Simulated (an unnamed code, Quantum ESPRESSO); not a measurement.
# Tuning the work function of Rh(100), part 7 of 9

Wanted: work-function changes of Rh(100) along a row of adsorbates.

Quantum ESPRESSO 7.5; plane-wave DFT, PBEsol, GBRV ultrasoft pseudopotentials; geometry by the unnamed code with PAW datasets.

So far. Step 11 (SCF with pw.x, Au overlayer): The covered face stands at 5.39 eV against 5.25 eV when clean. Step 11 (SCF with pw.x, Au overlayer): Inside the slab this potential holds the local part of the pseudopotentials, which can be repulsive at the nuclei; only its value in the vacuum has a meaning of its own.

## 12. Projections on atomic orbitals, Au overlayer

Input file Au.pdos.in:

```
&projwfc
  prefix = 'Au.esm'
  outdir = './out'
  filpdos = 'Au.pdos'
  Emin = -13.306
  Emax = -1.306
  DeltaE = 0.1
  ngauss = 0
  degauss = 0.01
/
```

Started as:

```bash
$ OMP_NUM_THREADS=1 mpirun -n 4 projwfc.x -in Au.pdos.in > Au.pdos.out
```

Numbers of over 12 decimals in the logs are rounded to 6 here.

The program printed:

```text
[banner, memory and clock lines left out]
Program PROJWFC v.7.5 starts

          URL

     ./out/Au.esm.save/

     IMPORTANT: XC functional enforced from input :
     Exchange-correlation= PBESOL
                           (   1   4  10   8   0   0   0)
     Any further DFT definition will be discarded
     Please, verify this is what you really want

     Check: negative core charge=   -0.000003

     negative rho (up, down):  2.857E-01 0.000E+00

     Gaussian broadening (read from input): ngauss,degauss=   0    0.010000

     Calling projwave ....
     one sub-group per band group will be used

     linear algebra parallelized on   4 procs

  Problem Sizes
  natomwfc =           69
  nx       =           35
  nbnd     =           52
  nkstot   =           21
  npwx     =         1391
  nkb      =          140

     Atomic states used for projection
     (read from pseudopotential files):

     state #   1: atom   1 (Rh ), wfc  1 (l=1 m= 1)
     state #   2: atom   1 (Rh ), wfc  1 (l=1 m= 2)
     state #   3: atom   1 (Rh ), wfc  1 (l=1 m= 3)
     state #   4: atom   1 (Rh ), wfc  2 (l=2 m= 1)
     state #   5: atom   1 (Rh ), wfc  2 (l=2 m= 2)
     state #   6: atom   1 (Rh ), wfc  2 (l=2 m= 3)
     state #   7: atom   1 (Rh ), wfc  2 (l=2 m= 4)
     state #   8: atom   1 (Rh ), wfc  2 (l=2 m= 5)
     state #   9: atom   1 (Rh ), wfc  3 (l=0 m= 1)
     state #  10: atom   1 (Rh ), wfc  4 (l=1 m= 1)
     state #  11: atom   1 (Rh ), wfc  4 (l=1 m= 2)
     state #  12: atom   1 (Rh ), wfc  4 (l=1 m= 3)
     state #  13: atom   2 (Rh ), wfc  1 (l=1 m= 1)
     state #  14: atom   2 (Rh ), wfc  1 (l=1 m= 2)
     state #  15: atom   2 (Rh ), wfc  1 (l=1 m= 3)
     state #  16: atom   2 (Rh ), wfc  2 (l=2 m= 1)
     state #  17: atom   2 (Rh ), wfc  2 (l=2 m= 2)
     state #  18: atom   2 (Rh ), wfc  2 (l=2 m= 3)
     state #  19: atom   2 (Rh ), wfc  2 (l=2 m= 4)
     state #  20: atom   2 (Rh ), wfc  2 (l=2 m= 5)
     state #  21: atom   2 (Rh ), wfc  3 (l=0 m= 1)
     state #  22: atom   2 (Rh ), wfc  4 (l=1 m= 1)
     state #  23: atom   2 (Rh ), wfc  4 (l=1 m= 2)
     state #  24: atom   2 (Rh ), wfc  4 (l=1 m= 3)
     state #  25: atom   3 (Rh ), wfc  1 (l=1 m= 1)
     state #  26: atom   3 (Rh ), wfc  1 (l=1 m= 2)
     state #  27: atom   3 (Rh ), wfc  1 (l=1 m= 3)
     state #  28: atom   3 (Rh ), wfc  2 (l=2 m= 1)
     state #  29: atom   3 (Rh ), wfc  2 (l=2 m= 2)
     state #  30: atom   3 (Rh ), wfc  2 (l=2 m= 3)
     state #  31: atom   3 (Rh ), wfc  2 (l=2 m= 4)
     state #  32: atom   3 (Rh ), wfc  2 (l=2 m= 5)
     state #  33: atom   3 (Rh ), wfc  3 (l=0 m= 1)
     state #  34: atom   3 (Rh ), wfc  4 (l=1 m= 1)
     state #  35: atom   3 (Rh ), wfc  4 (l=1 m= 2)
     state #  36: atom   3 (Rh ), wfc  4 (l=1 m= 3)
     state #  37: atom   4 (Rh ), wfc  1 (l=1 m= 1)
     state #  38: atom   4 (Rh ), wfc  1 (l=1 m= 2)
     state #  39: atom   4 (Rh ), wfc  1 (l=1 m= 3)
     state #  40: atom   4 (Rh ), wfc  2 (l=2 m= 1)
     state #  41: atom   4 (Rh ), wfc  2 (l=2 m= 2)
     state #  42: atom   4 (Rh ), wfc  2 (l=2 m= 3)
     state #  43: atom   4 (Rh ), wfc  2 (l=2 m= 4)
     state #  44: atom   4 (Rh ), wfc  2 (l=2 m= 5)
     state #  45: atom   4 (Rh ), wfc  3 (l=0 m= 1)
     state #  46: atom   4 (Rh ), wfc  4 (l=1 m= 1)
     state #  47: atom   4 (Rh ), wfc  4 (l=1 m= 2)
     state #  48: atom   4 (Rh ), wfc  4 (l=1 m= 3)
     state #  49: atom   5 (Rh ), wfc  1 (l=1 m= 1)
     state #  50: atom   5 (Rh ), wfc  1 (l=1 m= 2)
     state #  51: atom   5 (Rh ), wfc  1 (l=1 m= 3)
     state #  52: atom   5 (Rh ), wfc  2 (l=2 m= 1)
     state #  53: atom   5 (Rh ), wfc  2 (l=2 m= 2)
     state #  54: atom   5 (Rh ), wfc  2 (l=2 m= 3)
     state #  55: atom   5 (Rh ), wfc  2 (l=2 m= 4)
     state #  56: atom   5 (Rh ), wfc  2 (l=2 m= 5)
     state #  57: atom   5 (Rh ), wfc  3 (l=0 m= 1)
     state #  58: atom   5 (Rh ), wfc  4 (l=1 m= 1)
     state #  59: atom   5 (Rh ), wfc  4 (l=1 m= 2)
     state #  60: atom   5 (Rh ), wfc  4 (l=1 m= 3)
     state #  61: atom   6 (Au ), wfc  1 (l=2 m= 1)
     state #  62: atom   6 (Au ), wfc  1 (l=2 m= 2)
     state #  63: atom   6 (Au ), wfc  1 (l=2 m= 3)
     state #  64: atom   6 (Au ), wfc  1 (l=2 m= 4)
     state #  65: atom   6 (Au ), wfc  1 (l=2 m= 5)
     state #  66: atom   6 (Au ), wfc  2 (l=0 m= 1)
     state #  67: atom   6 (Au ), wfc  3 (l=1 m= 1)
     state #  68: atom   6 (Au ), wfc  3 (l=1 m= 2)
     state #  69: atom   6 (Au ), wfc  3 (l=1 m= 3)

[... projections of each state ...]
Lowdin Charges:

     Atom #   1: total charge =  14.9587, s =  0.3398,
     Atom #   1: total charge =  14.9587, p =  6.7393, pz=  2.1752, px=  2.2821, py=  2.2821,
     Atom #   1: total charge =  14.9587, d =  7.8796, dz2=  1.6761, dxz=  1.5690, dyz=  1.5690, dx2-y2=  1.5080, dxy=  1.5576,
     Atom #   2: total charge =  15.0129, s =  0.2972,
     Atom #   2: total charge =  15.0129, p =  6.9677, pz=  2.3369, px=  2.3154, py=  2.3154,
     Atom #   2: total charge =  15.0129, d =  7.7479, dz2=  1.6616, dxz=  1.4720, dyz=  1.4720, dx2-y2=  1.5246, dxy=  1.6177,
     Atom #   3: total charge =  14.9886, s =  0.2907,
     Atom #   3: total charge =  14.9886, p =  6.9312, pz=  2.3146, px=  2.3083, py=  2.3083,
     Atom #   3: total charge =  14.9886, d =  7.7668, dz2=  1.6334, dxz=  1.4955, dyz=  1.4955, dx2-y2=  1.4785, dxy=  1.6637,
     Atom #   4: total charge =  14.9736, s =  0.2909,
     Atom #   4: total charge =  14.9736, p =  6.9360, pz=  2.3129, px=  2.3116, py=  2.3116,
     Atom #   4: total charge =  14.9736, d =  7.7467, dz2=  1.6620, dxz=  1.4792, dyz=  1.4792, dx2-y2=  1.5180, dxy=  1.6084,
     Atom #   5: total charge =  15.0722, s =  0.2809,
     Atom #   5: total charge =  15.0722, p =  6.9349, pz=  2.3373, px=  2.2988, py=  2.2988,
     Atom #   5: total charge =  15.0722, d =  7.8564, dz2=  1.6687, dxz=  1.5199, dyz=  1.5199, dx2-y2=  1.5068, dxy=  1.6411,
     Atom #   6: total charge =  10.9148, s =  0.5418,
     Atom #   6: total charge =  10.9148, p =  0.7856, pz=  0.1526, px=  0.3165, py=  0.3165,
     Atom #   6: total charge =  10.9148, d =  9.5875, dz2=  1.9431, dxz=  1.9194, dyz=  1.9194, dx2-y2=  1.8574, dxy=  1.9482,
     Spilling Parameter:   0.0009

Note: The following floating-point exceptions are signalling: IEEE_DIVIDE_BY_ZERO IEEE_UNDERFLOW_FLAG
Note: The following floating-point exceptions are signalling: IEEE_DIVIDE_BY_ZERO IEEE_UNDERFLOW_FLAG
Note: The following floating-point exceptions are signalling: IEEE_DIVIDE_BY_ZERO IEEE_UNDERFLOW_FLAG
Note: The following floating-point exceptions are signalling: IEEE_DIVIDE_BY_ZERO IEEE_UNDERFLOW_FLAG
```

Read from the output:

| Property | Result |
| --- | --- |
| spilling of the projection | 9.00e-4 |

Projected DOS an atom over height of the atomic layer and energy from the Fermi level. Columns are the atomic layers from the bottom up.

Values in states/eV, 22 rows by 6 columns, each cell a mean:
```
0.73 0.56 0.60 0.61 0.73 0.36
1.53 1.67 1.75 1.47 1.23 0.28
1.87 1.64 1.52 1.87 1.76 0.33
2.34 1.49 1.07 1.36 2.00 0.62
2.21 1.32 1.31 1.12 1.76 0.55
2.15 1.19 1.77 1.11 2.20 0.84
1.75 1.06 1.19 1.08 1.37 1.01
2.58 1.41 1.25 1.57 1.64 1.48
1.40 1.40 1.49 1.56 1.28 2.27
1.89 2.13 2.52 2.08 1.62 2.96
1.28 1.20 1.73 1.65 1.29 2.13
1.11 1.43 1.15 1.47 1.34 2.47
1.30 1.48 1.05 1.33 1.10 1.87
1.19 1.83 1.10 1.56 1.20 2.15
0.98 2.07 1.57 1.51 1.45 1.95
0.46 1.77 2.04 1.83 1.44 1.93
0.26 1.01 1.40 1.32 0.97 1.75
0.08 0.23 0.30 0.34 0.40 1.04
0.03 0.08 0.10 0.09 0.11 0.26
0.04 0.08 0.09 0.09 0.13 0.25
0.01 0.03 0.04 0.05 0.07 0.12
0.00 0.01 0.02 0.03 0.05 0.09
```
Columns: height of the atomic layer (Å) from -4.90 to 4.90 (not evenly spaced); rows upwards: energy from the Fermi level (eV) from -8.00 to 1.20.

The atomic orbitals miss 0.1 % of the occupied states; for empty states the projections can miss much more.

## 13. Geometry from the unnamed code, Pd overlayer

Level of this step: plane-wave DFT, PBE, unnamed-code PAW (unnamed code).

System of this step: Rh(100), 5 layers, one monolayer of Pd on hollow sites. The cell holds 6 atoms: 5 Rh and 1 Pd. Its edges and angles: a = 2.687 Å, b = 2.687 Å, c = 26.600 Å, α = 90.0°, β = 90.0°, γ = 90.0°. It derives from Rh. Vacuum lies along c.

Input file input.yaml:

```yaml
crystal:
  lattice:
    - [2.6870057685, 0.0, 0.0]
    - [0.0, 2.6870057685, 0.0]
    - [0.0, 0.0, 26.6]
  atoms:
    - { symbol: Rh, position: [0.0, 0.0, 0.3120300752] }
    - { symbol: Rh, position: [0.5, 0.5, 0.3834586466] }
    - { symbol: Rh, position: [0.0, 0.0, 0.454887218] }
    - { symbol: Rh, position: [0.5, 0.5, 0.5263157895] }
    - { symbol: Rh, position: [0.0, 0.0, 0.5977443609] }
    - { symbol: Pd, position: [0.5, 0.5, 0.6755748058] }
kpoints:
  mp_grid: { grid: [10, 10, 1] }
hamiltonian:
  xc: pbe
scf:
  occupations: { method: fermi_dirac, width: 0.1 }
  convergence: { dr2_threshold: 1.0e-08 }
efield:
  axis: 3
  dipole_correction: true
  ramp_position: 0.97
  ramp_width: 0.04
relax:
  f_tol: 0.01
  constraints: [{ sites: [0, 1, 2] }]
output:
  write_potential: true
  write_density: true
  volumetric_format: npy
```

Started as:

```bash
$ dft run input.yaml --threads 4 --pin off --max-ram 8192MiB --backend cpu --events-out ev --progress --plain --runs-dir out
```

The program printed:

```text
[...]
Crystal: 6 atoms, lattice volume = 192.052 Å³
Basis set: ecut = 420 eV, 3797 PW (Γ), exchange–correlation on 36×36×360 points (8 copies of the dense FFT grid, shifted against one another)
Bands: 62, of which v1, the nominal top of the filled ones, is band 52 counted from 1 (51 counted from 0)
Symmetry: 8 space group operations
[...]
F+E_penalty+E_count = -38985.59764193 eV   max|allowed force component| = 4.458e-3 eV/Å
  atoms:
    - { symbol: Rh, position: [0.0, 0.0, 0.312030] }
    - { symbol: Rh, position: [0.5, 0.5, 0.3834586466] }
    - { symbol: Rh, position: [0.0, 0.0, 0.454887218] }
    - { symbol: Rh, position: [0.5, 0.5, 0.528440] }
    - { symbol: Rh, position: [0, 0.0, 0.599371] }
    - { symbol: Pd, position: [0.5, 0.5, 0.673692] }
[key lines of the parts left out:]
SCF converged after 8 iterations
Free energy (F): -38985.597642 eV
Fermi energy:    6.713875 eV
Dipole field:    D = 0.003665 V/Å  (p = 0.003890 e·Å, saw-weighted, corrected)
Work function:   Φ+ = 4.9760 eV   Φ− = 5.0735 eV
```

Elapsed: 31 s, on 4 threads; peak memory 0.61 GiB; 2 min of CPU time.

The steps of the relaxation:

| step | energy less that of the first step (eV) | largest force component (eV/Å) |
| --- | --- | --- |
| 1 | 0.0000 | 0.4995 |
| 2 | -0.0187 | 0.4373 |
| 3 | -0.0345 | 0.0481 |
| 4 | -0.0346 | 0.0045 |

Forces are held to the 8 operations that the run works with; a distortion that breaks them can't arise in this run.

The atoms that moved most (Å):

| atom | dx | dy | dz | length |
| --- | --- | --- | --- | --- |
| Rh4 | 0.000 | 0.000 | 0.056 | 0.056 |
| Pd6 | 0.000 | 0.000 | -0.050 | 0.050 |
| Rh5 | 0.000 | 0.000 | 0.043 | 0.043 |

Final coordinates:

```xyz
6
Lattice="2.6870 0.0000 0.0000 0.0000 2.6870 0.0000 0.0000 0.0000 26.6000" Properties=species:S:1:pos:R:3
Rh    0.0000    0.0000    8.3000
Rh    1.3435    1.3435   10.2000
Rh    0.0000    0.0000   12.1000
Rh    1.3435    1.3435   14.0565
Rh    0.0000    0.0000   15.9433
Pd    1.3435    1.3435   17.9202
```

The relaxation lowers the energy by 6 meV an atom. Held were the atoms numbered 1, 2 and 3; the forces quoted are those on the free ones.

Numbers from this step:

| Quantity | Value |
| --- | --- |
| free energy | -38985.5976 eV |
| energy at zero smearing | -38985.4394 eV |
| smearing term TS | 0.3164 eV |
| Fermi energy | 6.714 eV |
| work function of the upper face | 4.976 eV |
| work function of the lower face | 5.073 eV |
| dipole along the normal | 0.003890 e·Å |

(Part 7 of 9 ends here.)

[Logs are printed without paths, hosts, clocks, repeated set-up lines and the standing remarks that a program may print on its own settings, such as how far it seeks lower states.]

[Hosts, paths, dates, database ids (printed as entryN), source tags and the programs' standing remarks are cut or masked in the printed files.]

[Maps of the electrostatic potential energy from the unnamed code leave out the sawtooth potential of an applied field or a dipole correction, so their vacuum need not be flat; planar profiles and work functions include it.]
